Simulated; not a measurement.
# Doped leads and a thin layer: CaO/NaF, part 3 of 3

How does the resistance of CaO/NaF depend on the carrier density? The lead is CaO rock salt(001) and the layer set into it NaF rock salt(001), on a common net of side 3.323 Å (-2.7 % and +0.0 % against typed lattice constants near PBE's). Layer spacings come from each crystal relaxed along the normal on that net, and the joins take the mean spacing. The first steps treat the bulk crystals alone. LDA has lattice constants of its own, so the true strain differs.

LDA DFT, plane waves, PAW files (the session's first sound run).

So far, channels of the lower lead: step 6 (conductance between doped leads, carrier density 2e20 …) 0.0599.

## 7. Conductance between doped leads, carrier density 2e21 electrons a cm³

Level of this step: LDA DFT, plane waves, PAW files; ballistic transmission by layer matching, the first crystal as both leads.

Another carrier density.

Input file input.yaml:

```yaml
crystal:
  lattice:
    - [3.323, 0.0, 0.0]
    - [0.0, 3.323, 0.0]
    - [0.0, 0.0, 27.9959074745]
  atoms:
    - { symbol: O, position: [0.0, 0.0, 0.0] }
    - { symbol: Ca, position: [0.5, 0.5, 0.0] }
    - { symbol: O, position: [0.5, 0.5, 0.0841560124] }
    - { symbol: Ca, position: [0.0, 0.0, 0.0841560124] }
    - { symbol: O, position: [0.0, 0.0, 0.1683120248] }
    - { symbol: Ca, position: [0.5, 0.5, 0.1683120248] }
    - { symbol: O, position: [0.5, 0.5, 0.2524680372] }
    - { symbol: Ca, position: [0.0, 0.0, 0.2524680372] }
    - { symbol: O, position: [0.0, 0.0, 0.3366240496] }
    - { symbol: Ca, position: [0.5, 0.5, 0.3366240496] }
    - { symbol: O, position: [0.5, 0.5, 0.420780062] }
    - { symbol: Ca, position: [0.0, 0.0, 0.420780062] }
    - { symbol: O, position: [0.0, 0.0, 0.5049360744] }
    - { symbol: Ca, position: [0.5, 0.5, 0.5049360744] }
    - { symbol: O, position: [0.5, 0.5, 0.5890920868] }
    - { symbol: Ca, position: [0.0, 0.0, 0.5890920868] }
    - { symbol: O, position: [0.0, 0.0, 0.6732480992] }
    - { symbol: Ca, position: [0.5, 0.5, 0.6732480992] }
    - { symbol: O, position: [0.5, 0.5, 0.7574041116] }
    - { symbol: Ca, position: [0.0, 0.0, 0.7574041116] }
    - { symbol: F, position: [0.0, 0.0, 0.8390920868] }
    - { symbol: Na, position: [0.5, 0.5, 0.8390920868] }
    - { symbol: F, position: [0.5, 0.5, 0.9183120248] }
    - { symbol: Na, position: [0.0, 0.0, 0.9183120248] }
total_charge: -0.61828
kpoints:
  mp_grid: { grid: [14, 14, 3] }
scf:
  occupations: { method: fermi_dirac, width: 0.02585 }
  max_iter: 120
hamiltonian:
  xc: lda
output:
  eigenvalues: true
  transmission: { leads: [[8, 10]], kmesh: [28, 28] }
  write_potential: true
  write_density: true
  volumetric_format: npy
```

Command:

```console
$ dft run input.yaml --threads 4 --pin off --max-ram 16384MiB --backend cpu --events-out ev --progress --plain --runs-dir out
```

Numbers of over 12 decimals in the logs are rounded to 6 here.

What it wrote:

```text
[...]
Crystal: 24 atoms, lattice volume = 309.140 Å³
Basis set: ecut = 420 eV, 6101 PW (Γ)
Bands: 121, of which v1, the nominal top of the filled ones, is band 96 counted from 1 (95 counted from 0)
Symmetry: 16 space group operations
[...]
k-points: 72 of 588
[...]
SCF iter   1: F=—  HF=-27836.059627 eV  |F-HF|=—  |Δ(HF+E_count)|=         —  Δρ=2.71e-2  dr2=3.92e0  ethr=1.77e-3  ⟨swp⟩=9.0  Hψ=44085  notcnv=0  defer=376
[...]
SCF iter  11: F=-27835.412075 eV  HF=-27835.412075 eV  |F-HF|=2.39e-8  |Δ(HF+E_count)|=   3.49e-9  Δρ=1.61e-6  dr2=2.86e-8  ethr=5.19e-11  ⟨swp⟩=13.1  Hψ=36811  notcnv=0
SCF 1 converged in 11 iterations: F = -27835.412075 eV  dr2 = 2.86e-8
[...]
transmission: 540 of 5400 steps passed
transmission: 1080 of 5400 steps passed
[...]
transmission: 5400 of 5400 steps passed
Second SCF, for the conductance: iteration 1, dr2 1.774e-3 eV
Second SCF, for the conductance: iteration 2, dr2 1.375e-3 eV
Second SCF, for the conductance: iteration 3, dr2 4.516e-4 eV
Second SCF, for the conductance: iteration 4, dr2 7.421e-5 eV
Second SCF, for the conductance: iteration 5, dr2 1.362e-5 eV
Second SCF, for the conductance: iteration 6, dr2 6.114e-6 eV
Second SCF, for the conductance: iteration 7, dr2 3.058e-6 eV
Second SCF, for the conductance: iteration 8, dr2 9.116e-7 eV
Second SCF, for the conductance: iteration 9, dr2 1.438e-7 eV
Second SCF, for the conductance: iteration 10, dr2 2.270e-8 eV
transmission: 540 of 5400 steps passed
transmission: 1080 of 5400 steps passed
[...]
transmission: 5400 of 5400 steps passed
SCF converged after 11 iterations
Free energy (F): -27835.412075 eV
[...]
Internal energy: -27835.405170 eV  (E = F + TS)
E sigma→0 (E₀):  -27835.408622 eV
Entropy (-TS):   -0.006905 eV (-0.288 meV/atom)
Fermi energy:    11.343783 eV
[...]
--- Band table (eV; the first three rows and the last of 72) ---
  k-point 0: bands = [... 92 lower, 7.3480, 7.3480, 7.4334, 7.4334, 10.9261, 10.9315, 10.9982, 11.1848, ... 21 higher]
  k-point 1: bands = [... 92 lower, 7.3481, 7.3481, 7.4333, 7.4333, 10.9275, 10.9319, 10.9974, 11.1861, ... 21 higher]
  k-point 2: bands = [... 92 lower, 7.2790, 7.2949, 7.3047, 7.3627, 11.0341, 11.0971, 11.1608, 11.3424, ... 21 higher]
  k-point 71: bands = [... 92 lower, 7.0036, 7.0036, 7.0447, 7.0447, 11.0027, 11.0027, 11.2803, 11.2803, ... 21 higher]
--- Transmission ---
  basis      : 97 plane waves across, 45 finite elements along
  points     : 120, standing for a mesh of 28 x 28
[...]
filled         : 23.6 meV under the level at which it is neutral
    channels       : 1.926020e-1 a spin
[...]
slowest decay  : 0.0380 /Å at (0.5000, 0.3571)
  junction   : crystal 0 to crystal 0, 11.31 to 36.95 Å
    transmission   : 8.959213e-5 a spin
[...]
resistance     : 1.5985e1 Ω µm² beyond half of each lead's own
```

It took 11 min on 4 threads of Arm Neoverse V1, shared host; peak memory 9.1 GiB.

This step gave:

```
free energy                                         : -27835.4121 eV
Fermi energy                                        : 11.34 eV
transmission at the Fermi level (a spin, zone mean) : 8.96e-5
channels of the lower lead                          : 0.1926
potential step in the lower lead                    : 17.6 meV
ballistic conductance of the lower lead             : 1.32e14 S/m²
junction conductance                                : 6.25e10 S/m²
error estimates by source, in the log's order       : 0, 0, 9.9, 8.4, 4 %
resistance-area product beyond the leads            : 15.98 Ω um²
```

One spin. Transmission, zone mean against energy, zero at the Fermi level of the second SCF:

| energy (eV) | transmission, zone mean |
| --- | --- |
| -0.259 | 3.3e-5 |
| -0.233 | 3.8e-5 |
| -0.207 | 4.6e-5 |
| -0.181 | 5.5e-5 |
| -0.155 | 6.0e-5 |
| -0.129 | 6.3e-5 |
| -0.103 | 6.4e-5 |
| -0.078 | 7.0e-5 |
| -0.052 | 8.0e-5 |
| -0.026 | 8.7e-5 |
| 0.000 | 9.0e-5 |
| 0.026 | 9.5e-5 |
| 0.052 | 9.5e-5 |
| 0.078 | 9.8e-5 |
| 0.103 | 1.0e-4 |
| 0.129 | 1.1e-4 |
| 0.155 | 1.2e-4 |
| 0.181 | 1.2e-4 |
| 0.207 | 1.2e-4 |
| 0.233 | 1.2e-4 |
| 0.259 | 1.3e-4 |

One spin. Table of open channels, zone mean by energy, zero at the Fermi level of the second SCF:

| energy (eV) | open channels, zone mean |
| --- | --- |
| -0.259 | 0.0599 |
| -0.233 | 0.0753 |
| -0.207 | 0.0957 |
| -0.181 | 0.111 |
| -0.155 | 0.121 |
| -0.129 | 0.121 |
| -0.103 | 0.131 |
| -0.078 | 0.147 |
| -0.052 | 0.172 |
| -0.026 | 0.177 |
| 0.000 | 0.193 |
| 0.026 | 0.203 |
| 0.052 | 0.203 |
| 0.078 | 0.223 |
| 0.103 | 0.233 |
| 0.129 | 0.254 |
| 0.155 | 0.274 |
| 0.181 | 0.274 |
| 0.207 | 0.279 |
| 0.233 | 0.284 |
| 0.259 | 0.305 |

Transmission over k1 and k2. At 0.0000 eV from the Fermi level.

Ten even steps from '0' (0.00 × 1e-3) to '9' (1.57 × 1e-3), each cell a mean:
```
9875200000000000000000002578
7753300000000000000000003357
2333200000000000000000002333
0000000000000000000000000000
0000000000000000000000000000
0000000000000000000000000000
0000000000000000000000000000
0000000000000000000000000000
0000000000000010000000000000
0000000000000000000000000000
0000000000010010010000000000
0000000000000000000000000000
0000000000000010000000000000
0000000000000000000000000000
0000000000000000000000000000
0000000000000000000000000000
0000000000000000000000000000
0000000000000000000000000000
0233100000000000000000001332
7653300000000000000000003356
9875200000000000000000002578
9986000000000000000000000689
```
Columns: k1 (b1) from -0.5 to 0.464; rows upwards: k2 (b2) from -0.5 to 0.464.

Open channels of the lower lead over k1 and k2. At 0.0000 eV from the Fermi level.

Ten even steps from '_' (0.00) to '@' (2.00), each cell a mean:
```
@@@@@@%%++______________________________________++%%@@@@
@@@@##++++______________________________________++++##@@
--**++++++______________________________________++++++**
________________________________________________________
________________________________________________________
________________________________________________________
________________________________________________________
________________________________________________________
________________________..======..______________________
______________________::++++++++++::____________________
______________________++++++++++++++____________________
______________________--++++++++++--____________________
________________________::======::______________________
__________________________......________________________
________________________________________________________
________________________________________________________
________________________________________________________
________________________________________________________
..++======______________________________________======++
@@@@**++==______________________________________==++**@@
@@@@@@##==______________________________________==##@@@@
@@@@@@@@..______________________________________..@@@@@@
```
Columns: k1 (b1) from -0.5 to 0.464; rows upwards: k2 (b2) from -0.5 to 0.464.

G = 6.3e10 S/m² (1/G = 16.0 Ω µm²), 4.9 times the step before of this kind. The largest error estimate is 9.9 %, from the mesh across the current. In the worse lead the potential repeats within 18 meV, which the program lets pass, though it still puts 8.4 % of error on the junction's conductance through them.

## 8. Conductance between doped leads, carrier density 5e20 electrons a cm³

Another carrier density.

input.yaml: that of step 7 with these lines changed.

```diff
@@ -30,3 +30,3 @@
     - { symbol: Na, position: [0.0, 0.0, 0.9183120248] }
-total_charge: -0.61828
+total_charge: -0.15457
 kpoints:
```

What it wrote:

```text
[...]
Crystal: 24 atoms, lattice volume = 309.140 Å³
Basis set: ecut = 420 eV, 6101 PW (Γ)
Bands: 121, of which v1, the nominal top of the filled ones, is band 96 counted from 1 (95 counted from 0)
Symmetry: 16 space group operations
[...]
k-points: 72 of 588
[...]
--- Transmission ---
  basis      : 97 plane waves across, 45 finite elements along
  points     : 120, standing for a mesh of 28 x 28
[...]
filled         : 5.7 meV under the level at which it is neutral
    channels       : 5.994898e-2 a spin
[...]
slowest decay  : 0.0231 /Å at (0.4286, 0.3929)
  junction   : crystal 0 to crystal 0, 11.31 to 36.95 Å
    transmission   : 2.500551e-5 a spin
[...]
resistance     : 2.0004e1 Ω µm² beyond half of each lead's own
[key lines of the parts left out:]
SCF converged after 10 iterations
Free energy (F): -27840.623540 eV
Fermi energy:    11.107344 eV
```

Wall time 10 min (4 threads); peak memory 9.2 GiB.

G = 5.0e10 S/m² (1/G = 20.0 Ω µm²), 0.80 times the step before of this kind, a change inside the error estimates. The largest error estimate is 193 %, from the mesh across the current. In the worse lead the potential repeats within 20 meV, which the program lets pass, though it still puts 36 % of error on the junction's conductance through them.

## 9. The runs side by side

This step: Conductance of a barrier between doped leads against the carrier density.

No new run: the results side by side.

Ladder, by row:

| level | run | conductance_crystal_0 | G (S/m²) | resistance beyond half of each lead's own (Ω µm²) | lead_level | core seconds |
| --- | --- | --- | --- | --- | --- | --- |
| 2e20 | converged | 3.53e13 | 1.28e10 | 77.9 | 0 | 2393 |
| 2e21 | converged | 1.32e14 | 6.25e10 | 15.98 | 0 | 2440 |
| 5e20 | converged | 5.27e13 | 4.99e10 | 20 | 0 | 2329 |

## 10. A repeat with changed settings

This step: LDA DFT, plane waves, PAW files; ballistic transmission by layer matching, the first crystal as both leads; changed: output.transmission.kmesh = [42, 42], output.transmission.kmesh = [42, 42].

This run repeats an earlier one, its twin (the doped run, CaO 10 / NaF 2), with one setting changed (output.transmission.kmesh; files written aside). It is meant to test whether the mesh across the current is converged. Where the input is shown as a difference, that is against the step before, not the twin.

input.yaml: that of step 8 with these lines changed.

```diff
@@ -30,3 +30,3 @@
     - { symbol: Na, position: [0.0, 0.0, 0.9183120248] }
-total_charge: -0.15457
+total_charge: -0.06183
 kpoints:
@@ -40,3 +40,3 @@
   eigenvalues: true
-  transmission: { leads: [[8, 10]], kmesh: [28, 28] }
+  transmission: { leads: [[8, 10]], kmesh: [42, 42] }
   write_potential: true
```

What it wrote:

```text
[...]
Crystal: 24 atoms, lattice volume = 309.140 Å³
Basis set: ecut = 420 eV, 6101 PW (Γ)
Bands: 121, of which v1, the nominal top of the filled ones, is band 96 counted from 1 (95 counted from 0)
Symmetry: 16 space group operations
[...]
k-points: 72 of 588
[...]
SCF iter   1: F=—  HF=-27841.927227 eV  |F-HF|=—  |Δ(HF+E_count)|=         —  Δρ=1.89e-2  dr2=1.06e0  ethr=1.77e-3  ⟨swp⟩=9.0  Hψ=43977  notcnv=0  defer=361
[...]
SCF iter   9: F=-27841.651252 eV  HF=-27841.651252 eV  |F-HF|=4.94e-8  |Δ(HF+E_count)|=   1.41e-7  Δρ=3.34e-6  dr2=6.44e-8  ethr=5.21e-11  ⟨swp⟩=12.1  Hψ=38565  notcnv=0
SCF 1 converged in 9 iterations: F = -27841.651252 eV  dr2 = 6.44e-8
[...]
transmission: 1141 of 11385 steps passed
transmission: 2278 of 11385 steps passed
[...]
transmission: 11385 of 11385 steps passed
Second SCF, for the conductance: iteration 1, dr2 1.311e-4 eV
Second SCF, for the conductance: iteration 2, dr2 1.180e-4 eV
Second SCF, for the conductance: iteration 3, dr2 5.813e-5 eV
Second SCF, for the conductance: iteration 4, dr2 1.559e-5 eV
Second SCF, for the conductance: iteration 5, dr2 3.288e-6 eV
Second SCF, for the conductance: iteration 6, dr2 1.668e-6 eV
Second SCF, for the conductance: iteration 7, dr2 9.634e-7 eV
Second SCF, for the conductance: iteration 8, dr2 3.763e-7 eV
Second SCF, for the conductance: iteration 9, dr2 6.833e-8 eV
transmission: 1141 of 11385 steps passed
transmission: 2278 of 11385 steps passed
[...]
transmission: 11385 of 11385 steps passed
SCF converged after 9 iterations
Free energy (F): -27841.651252 eV
[...]
Internal energy: -27841.649065 eV  (E = F + TS)
E sigma→0 (E₀):  -27841.650159 eV
Entropy (-TS):   -0.002187 eV (-0.091 meV/atom)
Fermi energy:    11.045601 eV
[...]
--- Band table (eV; the first three rows and the last of 72) ---
  k-point 0: bands = [... 92 lower, 7.3669, 7.3669, 7.4302, 7.4302, 10.9295, 11.0161, 11.0238, 11.2093, ... 21 higher]
  k-point 1: bands = [... 92 lower, 7.3672, 7.3672, 7.4302, 7.4302, 10.9297, 11.0155, 11.0254, 11.2104, ... 21 higher]
  k-point 2: bands = [... 92 lower, 7.2891, 7.2974, 7.3137, 7.3591, 11.0953, 11.1316, 11.1788, 11.3666, ... 21 higher]
  k-point 71: bands = [... 92 lower, 7.0088, 7.0088, 7.0442, 7.0442, 10.9990, 10.9990, 11.3009, 11.3009, ... 21 higher]
--- Transmission ---
  basis      : 97 plane waves across, 45 finite elements along
  points     : 253, standing for a mesh of 42 x 42
[...]
filled         : 20.7 meV over the level at which it is neutral
    channels       : 5.385488e-2 a spin
[...]
slowest decay  : 0.0509 /Å at (0.4524, 0.4048)
  junction   : crystal 0 to crystal 0, 11.31 to 36.95 Å
    transmission   : 1.253645e-5 a spin
[...]
resistance     : 7.7594e1 Ω µm² beyond half of each lead's own
```

Wall time 17 min (4 threads); peak memory 13 GiB.

Numbers from this step:

* free energy: -27841.6513 eV
* Fermi energy: 11.05 eV
* transmission at the Fermi level (a spin, zone mean): 1.25e-5
* channels of the lower lead: 0.05385
* potential step in the lower lead: 18.1 meV
* ballistic conductance of the lower lead: 3.51e13 S/m²
* junction conductance: 1.29e10 S/m²
* error estimates by source, in the log's order: 1.6, 0, 15.7, 69.3, 29.6 %
* resistance-area product beyond the leads: 77.59 Ω um²

One spin. Table of transmission, zone mean by energy, zero at the Fermi level of the second SCF:

| energy (eV) | transmission, zone mean |
| --- | --- |
| -0.259 | 0 |
| -0.233 | 0 |
| -0.207 | 0 |
| -0.181 | 0 |
| -0.155 | 0 |
| -0.129 | 0 |
| -0.103 | 7.3e-7 |
| -0.078 | 2.4e-6 |
| -0.052 | 5.1e-6 |
| -0.026 | 8.8e-6 |
| 0.000 | 1.3e-5 |
| 0.026 | 1.5e-5 |
| 0.052 | 2.0e-5 |
| 0.078 | 2.3e-5 |
| 0.103 | 1.8e-4 |
| 0.129 | 3.1e-5 |
| 0.155 | 3.6e-5 |
| 0.181 | 3.9e-5 |
| 0.207 | 6.5e-5 |
| 0.233 | 4.9e-5 |
| 0.259 | 6.3e-5 |

One spin. Table of open channels, zone mean by energy, zero at the Fermi level of the second SCF:

| energy (eV) | open channels, zone mean |
| --- | --- |
| -0.259 | 0 |
| -0.233 | 0 |
| -0.207 | 0 |
| -0.181 | 0 |
| -0.155 | 0 |
| -0.129 | 0 |
| -0.103 | 0.00170 |
| -0.078 | 0.0153 |
| -0.052 | 0.0266 |
| -0.026 | 0.0425 |
| 0.000 | 0.0539 |
| 0.026 | 0.0584 |
| 0.052 | 0.0765 |
| 0.078 | 0.0811 |
| 0.103 | 0.0947 |
| 0.129 | 0.108 |
| 0.155 | 0.122 |
| 0.181 | 0.124 |
| 0.207 | 0.145 |
| 0.233 | 0.163 |
| 0.259 | 0.176 |

Transmission over k1 and k2. At 0.0000 eV from the Fermi level.

Values in units of 1e-4, 12 rows by 16 columns, each cell a mean:
```
4.0 1.0 0.0 0.0 0.0 0.0 0.0 0.0 0.0 0.0 0.0 0.0 0.0 0.0 0.2 3.1
0.0 0.0 0.0 0.0 0.0 0.0 0.0 0.0 0.0 0.0 0.0 0.0 0.0 0.0 0.0 0.0
0.0 0.0 0.0 0.0 0.0 0.0 0.0 0.0 0.0 0.0 0.0 0.0 0.0 0.0 0.0 0.0
0.0 0.0 0.0 0.0 0.0 0.0 0.0 0.0 0.0 0.0 0.0 0.0 0.0 0.0 0.0 0.0
0.0 0.0 0.0 0.0 0.0 0.0 0.0 0.0 0.0 0.0 0.0 0.0 0.0 0.0 0.0 0.0
0.0 0.0 0.0 0.0 0.0 0.0 0.0 0.8 0.9 0.1 0.0 0.0 0.0 0.0 0.0 0.0
0.0 0.0 0.0 0.0 0.0 0.0 0.0 0.6 0.7 0.1 0.0 0.0 0.0 0.0 0.0 0.0
0.0 0.0 0.0 0.0 0.0 0.0 0.0 0.0 0.0 0.0 0.0 0.0 0.0 0.0 0.0 0.0
0.0 0.0 0.0 0.0 0.0 0.0 0.0 0.0 0.0 0.0 0.0 0.0 0.0 0.0 0.0 0.0
0.0 0.0 0.0 0.0 0.0 0.0 0.0 0.0 0.0 0.0 0.0 0.0 0.0 0.0 0.0 0.0
0.2 0.1 0.0 0.0 0.0 0.0 0.0 0.0 0.0 0.0 0.0 0.0 0.0 0.0 0.0 0.3
6.0 1.2 0.0 0.0 0.0 0.0 0.0 0.0 0.0 0.0 0.0 0.0 0.0 0.0 0.2 4.5
```
Columns: k1 (b1) from -0.5 to 0.476; rows upwards: k2 (b2) from -0.5 to 0.476.

Open channels of the lower lead over k1 and k2. At 0.0000 eV from the Fermi level.

Ten even steps from '0' (0.00) to '9' (2.00), each cell a mean:
```
984000000000000000000000000069
422000000000000000000000000023
000000000000000000000000000000
000000000000000000000000000000
000000000000000000000000000000
000000000000000000000000000000
000000000000000000000000000000
000000000000000000000000000000
000000000000000000000000000000
000000000000002210000000000000
000000000000024440000000000000
000000000000014430000000000000
000000000000000000000000000000
000000000000000000000000000000
000000000000000000000000000000
000000000000000000000000000000
000000000000000000000000000000
000000000000000000000000000000
000000000000000000000000000000
000000000000000000000000000000
964000000000000000000000000057
996000000000000000000000000189
```
Columns: k1 (b1) from -0.5 to 0.476; rows upwards: k2 (b2) from -0.5 to 0.476.

The conductance is 1.3e10 S/m² against 1.3e10 S/m² in the twin: no change within 1 %, at 1.7 times the CPU time.

## 11. What came out

| Quantity | Value |
| --- | --- |
| conductance, 2e20 electrons a cm³ | 1.3e10 S/m² |
| conductance, 2e21 electrons a cm³ | 6.3e10 S/m² |
| conductance, 5e20 electrons a cm³ | 5.0e10 S/m² |

What this shows: From 2e20 electrons a cm³ to 2e21 electrons a cm³ the conductance goes from 1.3e10 S/m² to 6.3e10 S/m², as the density to the power ln(4.87) / ln(10) = 0.69. The lead's own ballistic conductance grows with the power 0.57, on the same typed meshes. Against the lead's own ballistic conductance the layer passes 0.036 % at the lowest density and 0.047 % at the highest. The program's largest error estimate on these conductances is 193 %, from the mesh across the current, in the run that gave 5.0e10 S/m², so that value may be off by a large factor, and what is derived from it shares the doubt. The densities are means over the cell: the compensating background is uniform, while the carriers settle where the band edge favours them, so the layer is left charged and its barrier shifts with the density. The mesh is typed, not refined.

[Logs are printed without paths, hosts, clocks, repeated set-up lines and the standing remarks that a program may print on its own settings, such as how far it seeks lower states.]

[Hosts, paths, dates, database ids (printed as entryN), source tags and the programs' standing remarks are cut or masked in the printed files.]
